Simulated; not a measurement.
## GdOsC2: Hubbard U from linear response

Wanted: U for Gd in GdOsC2 without fitting to experiment.

Program: an electronic-structure code. Level of theory: functionals named at each step; plane waves, U on orthogonalised atomic orbitals unless named otherwise, collinear spin, no spin–orbit coupling. Results are calculated unless marked as measured.

### Step 1. Set-up

The structure is orthorhombic, space group Amm2 (No. 38). The conventional cell has a = 3.806 Å, b = 4.736 Å, c = 6.123 Å, α = 90.00°, β = 90.00°, γ = 90.00°. Nearest to Gd lie 8 C at 2.69 to 2.84 Å. Nearest to Os lie 4 C at 1.99 to 2.09 Å. C has 1 C at 1.42 Å and 2 Os at 1.99 to 2.09 Å and 4 Gd at 2.69 to 2.84 Å nearest. invented: GdFeC2 (Amm2) with Os for Fe. Farther neighbours are not listed.

This cell was built for the study (invented: GdFeC2 (Amm2) with Os for Fe), not taken from an experiment; the compound need not form in this structure.

The cell was relaxed beforehand under PBEsol with U = 7.2 eV on Gd f, ortho-atomic projectors, from parallel moments.

### Step 2. Choosing the state

The response depends on the magnetic state, so a state is chosen first, with a typed U.

3 starts were run under PBE with U = 6.12 eV on Gd f, ortho-atomic projectors; the lowest per atom is taken, and its run is shown. Energies are taken at zero occupation width.

Contents of input.yaml:

```yaml
crystal:
  lattice:
    - [7.611799442, 0.0, 0.0]
    - [0.0, 2.368044311, 3.061566808]
    - [3.805899721, -2.368044311, 3.061566808]
  atoms:
    - { symbol: Gd, position: [0.5035069525, 0.992986095, 0.992986095], spin: 7.0 }
    - { symbol: Gd, position: [0.0035069525, 0.992986095, 0.992986095], spin: -7.0 }
    - { symbol: Os, position: [0.058330415, 0.38333917, 0.38333917] }
    - { symbol: Os, position: [0.558330415, 0.38333917, 0.38333917] }
    - { symbol: C, position: [0.8230496075, 0.554771459, 0.853900785] }
    - { symbol: C, position: [0.3230496075, 0.554771459, 0.853900785] }
    - { symbol: C, position: [0.9726142705, 0.853900785, 0.554771459] }
    - { symbol: C, position: [0.4726142705, 0.853900785, 0.554771459] }
magnetization:
  spin_polarized: true
kpoints:
  mp_grid: { grid: [10, 10, 10] }
hamiltonian:
  xc: pbe
  hubbard:
    sites: [{ species: Gd, l: f, u_eff: 6.12 }]
    projectors: ortho-atomic
scf:
  occupations: { method: fermi_dirac, width: 0.1 }
output:
  eigenvalues: true
```

Run with:

```sh
dft run input.yaml --threads 4 --pin off --max-ram 8192MiB --backend cpu --events-out ev --progress --plain --runs-dir out
```

Numbers of over 12 decimals in the logs are rounded to 6 here.

The program printed:

```text
Engine: dft, aarch64-unknown-linux-gnu
Pseudopotentials: kind: paw
Pseudopotential: Gd, paw, valence charge 18, recommended cutoff 420 eV (normal), Gd.paw
Pseudopotential: Os, paw, valence charge 16, recommended cutoff 420 eV (normal), Os.paw
Pseudopotential: C, paw, valence charge 4, recommended cutoff 420 eV (normal), C.paw
Functional definition: PBE
  parameter kappa = 0.804
  parameter beta = 0.066725
  exchange = pbe_x(kappa = kappa, mu = beta*pi^2/3)
  correlation = pbe_c(beta = beta)
Crystal: 8 atoms, lattice volume = 110.370 Å³
Basis set: ecut = 420 eV, 2129 PW (Γ)
Bands: 59, of which v1, the nominal top of the filled ones, is band 42 counted from 1 (41 counted from 0)
Symmetry: 2 space group operations
Space group: Cm (ITA 8), of the structure as read, at distance tolerance 4.8e-5 Å
Magnetic group: BNS 8.36 (UNI 43), of the structure as read, at distance tolerance 4.8e-5 Å
k-points: 282 of 1000 (time reversal used)
Non-local potential: Gd, projectors of the file, l = 0: 3, l = 1: 2, l = 2: 2, l = 3: 3
Non-local potential: Os, projectors of the file, l = 0: 3, l = 1: 2, l = 2: 2, l = 3: 1
Non-local potential: C, projectors of the file, l = 0: 2, l = 1: 2, l = 2: 1
PAW form: soft (Blöchl's): semilocal exchange-correlation on the pseudo side does not see the compensation charge
PAW one-centre angular grid: Gd, 590 points (default); XC on 64 Gauss nodes
PAW one-centre angular grid: Os, 590 points (default); XC on 64 Gauss nodes
PAW one-centre angular grid: C, 110 points (default); XC on 64 Gauss nodes
[...]
Per-site moments (μB) at R_I (Å): [(6.989289, 1.110448), (-6.989289, 1.110448), (-1.3707153226261627e-16, 0.820442), (4.4776915209766094e-17, 0.820442), (-9.555807868166943e-17, 0.584390), (4.051881177413901e-17, 0.584390), (-1.1191447804266016e-16, 0.584390), (1.7136150067997967e-16, 0.584390)]
Free energy (F): -42437.158973 eV
Harris-Foulkes:  -42437.158973 eV  (|F-HF|=8.91e-9)
Internal energy: -42437.031344 eV  (E = F + TS)
E sigma→0 (E₀):  -42437.095159 eV
Entropy (-TS):   -0.127630 eV (-15.954 meV/atom)
Fermi energy:    16.754745 eV
--- Per-component energies (eV) ---
  E_band       = -243.992972
  E_kinetic    = 2298.590304
  E_local      = -6344.525458  (includes V_loc(G=0)·N_el)
  E_nonlocal   = 673.603523
  E_hartree    = 2568.859311
  E_xc         = -1197.650160
  E_vxc        = -1319.290573  (∫ρ·V_xc dr)
  E_hubbard    = 0.321559  (on-site DFT+U / exact-exchange correction)
  E_vhub       = -42.427402  (the Hubbard potential's part of the band-sum identity)
  E_paw        = -31314.685692  (= ΣΔE_a)
  E_vpaw       = -647.662365  (= ΣTr[D̂ρ^β])
  E_aug_tail   = -0.000135  (compensation charges beyond the density's cutoff)
  E_ewald      = -9121.544597
  E_smearing   = -0.127630  (= −TS)
  E_closure    = 0.000000  (closes the sum)
  Σ components = -42437.158973   (vs F -42437.158973, Δ=0.00e0)
--- Band table (eV; the first three rows and the last of 564) ---
  k-point 0 ↑: bands = [... 38 lower, 15.1939, 15.4210, 16.1141, 16.8948, 17.3329, 17.5618, 18.1226, 18.1440, ... 13 higher]
  k-point 1 ↑: bands = [... 38 lower, 15.1190, 15.1235, 16.1431, 17.0481, 17.1236, 17.4076, 18.1334, 18.3721, ... 13 higher]
  k-point 2 ↑: bands = [... 38 lower, 14.5808, 14.9865, 16.1929, 16.7795, 17.0531, 17.4763, 18.2201, 18.8700, ... 13 higher]
  k-point 281 ↓: bands = [... 38 lower, 14.5309, 15.2812, 15.5795, 16.9110, 17.0577, 17.9762, 18.5639, 19.2556, ... 13 higher]
Occupation matrices written to <dir>
[key lines of the parts left out:]
SCF converged after 11 iterations
Magnetization: 0.0000 μB (42.0000 up, 42.0000 down)
```

The job ended after 78 s (4 threads of Arm Neoverse V2, shared host; peak memory 2.7 GiB).

The column dr2 measures how far the density is from self-consistency, as an energy; F and HF (Harris–Foulkes) agree once it is small.

```csv
start,atoms,final state,energy (meV an atom)
parallel +,4,ferromagnetic,0.2
"compensated q=(0,0,1/2) +−",8,antiferromagnetic,0.5
"compensated q=(1/2,0,1/2) +−",8,antiferromagnetic,0.0
```

Spin moment in the sphere by atom:

```csv
atom,spin moment in the sphere (μB)
Gd1,6.99
Gd2,-6.99
Os3,0.00
Os4,0.00
C5,0.00
C6,0.00
C7,0.00
C8,0.00
```

Spin density of the compensated q=(0,0,1/2) +− start:

Spin density in the bc plane at fractional x = 0.500, with atoms of Os and C within 0.2 Å of it.

Ten even steps from '0' (-1.72 × 1e-2 e/Å³) to '9' (1.68 × 1e-2 e/Å³), each cell a mean:
```
44445678886544
44445799986554
44455678656655
55555555545566
65544434444467
65433334554335
44554236654312
44565224554433
44553223344444
55554344445555
55555454445555
66554443334556
66554322123455
55554200013455
55554322343344
44444444454433
34455665555532
34566775455664
55446763345787
55434775445566
55446877655555
44455655554444
44445555555444
34445556665444
```
Columns run along b (3.9 Å), rows up along c (7.7 Å). Atoms in or near the plane, at fractional coordinates: Os at (0.38, 0.19), Os at (0.38, 0.69), C at (0.55, 0.43), C at (0.55, 0.93), C at (0.85, 0.28), C at (0.85, 0.78).

### Step 3. PBE

A run without U, to see what the plain functional makes of this start.

input.yaml, as its differences from that of step 2:

```diff
@@ -6,4 +6,4 @@
   atoms:
-    - { symbol: Gd, position: [0.5035069525, 0.992986095, 0.992986095], spin: 7.0 }
-    - { symbol: Gd, position: [0.0035069525, 0.992986095, 0.992986095], spin: -7.0 }
+    - { symbol: Gd, position: [0.5035069525, 0.992986095, 0.992986095], spin: 7.7 }
+    - { symbol: Gd, position: [0.0035069525, 0.992986095, 0.992986095], spin: -7.7 }
     - { symbol: Os, position: [0.058330415, 0.38333917, 0.38333917] }
@@ -17,8 +17,5 @@
 kpoints:
-  mp_grid: { grid: [10, 10, 10] }
+  mp_grid: { grid: [11, 11, 11] }
 hamiltonian:
   xc: pbe
-  hubbard:
-    sites: [{ species: Gd, l: f, u_eff: 6.12 }]
-    projectors: ortho-atomic
 scf:
```

The program printed:

```text
[...]
Crystal: 8 atoms, lattice volume = 110.370 Å³
Basis set: ecut = 420 eV, 2129 PW (Γ)
Bands: 60, of which v1, the nominal top of the filled ones, is band 42 counted from 1 (41 counted from 0)
Symmetry: 2 space group operations
[...]
k-points: 366 of 1331 (time reversal used)
[...]
Starting moments: Σ|m| = 15.4 μB on 2 of 8 sites
[...]
SCF iter   1: F=—  HF=-42440.709581 eV  |F-HF|=—  |Δ(HF+E_count)|=         —  Δρ=5.27e-2 (↑5.27e-2 ↓5.27e-2)  dr2=1.85e1  dr2_m=1.17e-1  M=0.000 μB ∫|m|=13.814 μB  β_m=0.30  ethr=3.10e-3  ⟨swp⟩=6.0  Hψ=75724  notcnv=0  defer=42
[...]
SCF iter  12: F=-42437.804347 eV  HF=-42437.804347 eV  |F-HF|=3.72e-8  |Δ(HF+E_count)|=   8.70e-9  Δρ=3.15e-6 (↑3.15e-6 ↓3.15e-6)  dr2=3.38e-8  dr2_m=4.02e-9  M=0.000 μB ∫|m|=14.068 μB  ethr=5.10e-11  ⟨swp⟩=9.7  Hψ=74374  notcnv=0
SCF 1 converged in 12 iterations: F = -42437.804347 eV  dr2 = 3.38e-8
[...]
SCF converged after 12 iterations
Magnetization: 0.0000 μB (42.0000 up, 42.0000 down)
Absolute magnetization: 14.0740 μB (∫|ρ↑−ρ↓|, with the PAW one-centre terms)
[...]
Per-site moments (μB) at R_I (Å): [(6.832800, 1.110448), (-6.832800, 1.110448), (-2.2359196426457445e-16, 0.820442), (6.591543662695365e-17, 0.820442), (-1.4452036732817925e-16, 0.584390), (2.1197116673714444e-16, 0.584390), (-1.0135430787083057e-16, 0.584390), (7.116628896567798e-17, 0.584390)]
Free energy (F): -42437.804347 eV
[...]
Internal energy: -42437.671554 eV  (E = F + TS)
E sigma→0 (E₀):  -42437.737951 eV
Entropy (-TS):   -0.132792 eV (-16.599 meV/atom)
Fermi energy:    16.634721 eV
[...]
--- Band table (eV; the first three rows and the last of 732) ---
  k-point 0 ↑: bands = [... 38 lower, 15.0862, 15.3570, 16.0273, 16.7316, 17.2126, 17.4310, 17.4747, 17.5875, ... 14 higher]
  k-point 1 ↑: bands = [... 38 lower, 15.0382, 15.1159, 16.0463, 16.8123, 17.0759, 17.3515, 17.4934, 17.5678, ... 14 higher]
  k-point 2 ↑: bands = [... 38 lower, 14.5604, 14.9329, 16.0798, 16.7938, 17.0075, 17.0417, 17.5525, 17.5991, ... 14 higher]
  k-point 365 ↓: bands = [... 38 lower, 14.3630, 14.9979, 15.7342, 16.1347, 16.7269, 17.4942, 17.5662, 17.5763, ... 14 higher]
```

Run time: 1.8 min. Hardware: 4 threads; peak memory 2.6 GiB; 6.9 min of CPU time.

Read from the output:

- magnetization: 0 μB
- final state: antiferromagnetic
- largest moment: 6.833 μB

### Step 4. PBE, one cell

The cheapest recipe shifts the site in the one cell.

input.yaml, as its differences from that of step 3:

```diff
@@ -17,5 +17,8 @@
 kpoints:
-  mp_grid: { grid: [11, 11, 11] }
+  mp_grid: { grid: [7, 7, 7] }
 hamiltonian:
   xc: pbe
+  hubbard:
+    sites: [{ species: Gd, l: f, u_eff: linear-response }]
+    projectors: ortho-atomic
 scf:
```

The program printed:

```text
[...]
davidson cushion auto → off  (block headroom 18 ≥ Hubbard manifold empty extent 7; pin scf.eigensolver.cushion to override)
LR-U cycle 1: input U_eff = [0.000, 0.000] eV
Crystal: 8 atoms, lattice volume = 110.370 Å³
Basis set: ecut = 420 eV, 2129 PW (Γ)
Bands: 60, of which v1, the nominal top of the filled ones, is band 42 counted from 1 (41 counted from 0)
Symmetry: 2 space group operations
[...]
k-points: 100 of 343 (time reversal used)
[...]
Starting moments: Σ|m| = 15.4 μB on 2 of 8 sites
[...]
SCF iter   1: F=—  HF=-42438.768992 eV  |F-HF|=—  |Δ(HF+E_count)|=         —  Δρ=1.88e-1 (↑1.88e-1 ↓1.88e-1)  dr2=1.79e2  dr2_m=6.71e0  M=0.000 μB ∫|m|=9.285 μB  β_m=0.30  ethr=1.00e-1  ⟨swp⟩=3.6  Hψ=15879  notcnv=0
[...]
SCF iter   7: F=—  HF=-42436.247121 eV  |F-HF|=—  |Δ(HF+E_count)|=    1.49e0  Δρ=6.28e-3 (↑6.28e-3 ↓6.28e-3)  dr2=1.77e-1  dr2_m=3.43e-3  M=0.000 μB ∫|m|=14.086 μB  β_m=0.30  ethr=8.61e-4  ⟨swp⟩=4.5  Hψ=13521  notcnv=0  defer=29
[...]
spin-set hold released at iteration 7 (site moments contracting): the magnetisation degrees of freedom join the quasi-Newton model from the next iteration; the mixer history was flushed
SCF iter   8: F=—  HF=-42437.022543 eV  |F-HF|=—  |Δ(HF+E_count)|=   7.75e-1  Δρ=3.15e-3 (↑3.15e-3 ↓3.15e-3)  dr2=3.64e-2  dr2_m=3.08e-3  M=0.000 μB ∫|m|=14.050 μB  β_m=0.65  ethr=2.11e-4  ⟨swp⟩=3.9  Hψ=13232  notcnv=0  defer=14
[...]
SCF iter  21: F=-42437.804329 eV  HF=-42437.804329 eV  |F-HF|=2.18e-11  |Δ(HF+E_count)|=  4.37e-11  Δρ=2.97e-8 (↑2.97e-8 ↓2.97e-8)  dr2=4.42e-12  dr2_m=3.47e-13  M=0.000 μB ∫|m|=14.069 μB  ethr=1.63e-12 (applied; sched 1.00e-12)  ⟨swp⟩=2.0  Hψ=10483  notcnv=0
SCF 1 converged in 21 iterations: F = -42437.804329 eV  dr2 = 4.42e-12
[...]
Starting moments: Σ|m| = 15.4 μB on 2 of 8 sites; this step starts from the density that it was given
[...]
the translation (0.5, 0, 0) carries every atom to within crystal.symmetry.tolerance of an atom of its element with the starting moment reversed, but both spin channels are solved: the Hamiltonian holds a term that the translation does not carry onto itself
[...]
SCF 2 converged in 10 iterations: F = -42437.714537 eV  dr2 = 5.49e-12
[...]
SCF 3 converged in 10 iterations: F = -42437.894137 eV  dr2 = 6.04e-12
LR-U cycle 1: largest |computed − input| of the U and V asked for = 4.6332 eV
LR-U result after 1 cycle(s), on one cell, whose images are shifted too, at d_alpha = 0.0125 eV:
  orbit [0]: n₀ = 7.1840, χ₀ = -0.2131 eV⁻¹, χ = -0.1072 eV⁻¹, U = 4.633 eV, projected Ū = 4.633 eV over the magnetic orbit of site 0 (written back: yes)
[...]
Signs of the perturbation — the screened responses to the two lie 0.24 % off their mean on orbit [0]
[...]
SCF 4 converged in 13 iterations: F = -42437.247829 eV  dr2 = 5.67e-8
SCF converged after 13 iterations
Magnetization: 0.0000 μB (42.0000 up, 42.0000 down)
Absolute magnetization: 14.3788 μB (∫|ρ↑−ρ↓|, with the PAW one-centre terms)
[...]
Per-site moments (μB) at R_I (Å): [(6.974974, 1.110448), (-6.974974, 1.110448), (-1.0367360760811861e-16, 0.820442), (1.743764395561902e-17, 0.820442), (-3.194990058874381e-17, 0.584390), (-1.1890133056348156e-17, 0.584390), (1.4809100481192114e-16, 0.584390), (-1.8201333565892562e-16, 0.584390)]
Free energy (F): -42437.247829 eV
[...]
Internal energy: -42437.124755 eV  (E = F + TS)
E sigma→0 (E₀):  -42437.186292 eV
Entropy (-TS):   -0.123074 eV (-15.384 meV/atom)
Fermi energy:    16.740315 eV
[...]
--- Band table (eV; the first three rows and the last of 200) ---
  k-point 0 ↑: bands = [... 38 lower, 15.1811, 15.4121, 16.1039, 16.8796, 17.3250, 17.5621, 18.0743, 18.1213, ... 14 higher]
  k-point 1 ↑: bands = [... 38 lower, 14.8472, 15.0518, 16.1520, 16.9648, 17.1791, 17.2575, 18.1583, 18.4630, ... 14 higher]
  k-point 2 ↑: bands = [... 38 lower, 14.5844, 15.0649, 16.2406, 16.6350, 16.8553, 17.8833, 18.2555, 18.7608, ... 14 higher]
  k-point 99 ↓: bands = [... 38 lower, 14.4710, 15.0054, 15.7637, 16.3818, 17.0172, 18.1136, 18.3411, 19.0381, ... 14 higher]
Occupation matrices written to <dir>
```

Run time: 2.8 min. Hardware: 4 threads; peak memory 1.5 GiB; 11 min of CPU time.

The response of each shell:

```csv
site,electrons,χ₀ (1/eV),χ (1/eV),U (eV)
Gd1,7.184,-0.2131,-0.1072,4.63
Gd2,7.184,-0.2131,-0.1072,4.63
```

For Gd1 the on-site elements alone give 1/χ₀ − 1/χ = 4.64 eV, the inverses of the full matrices 4.62 eV, and the program reports 4.63 eV, after an interpolation towards a dense mesh that it makes on unshifted meshes and on single cells of several shells. The state, moments and gap printed next belong to the closing SCF at this U.

Read from the output:

```
magnetization  : 0 μB
final state    : antiferromagnetic
largest moment : 6.975 μB
```

U on Gd is 4.63 eV. All images of the site are shifted together here, so the value is not converged.

(Part 1 of 2 ends here.)

[Logs and program files are shortened in this print: banners, set-up blocks, solver, clock and traceback lines can be left out without a mark of their own.]

[Logs are printed without paths, hosts, clocks, repeated set-up lines and the standing remarks that a program may print on its own settings, such as how far it seeks lower states.]

[Hosts, paths, dates, database ids (printed as entryN), source tags and the programs' standing remarks are cut or masked in the printed files.]

[Where a cell is said to come from a database of computed structures, the database is the Materials Project.]
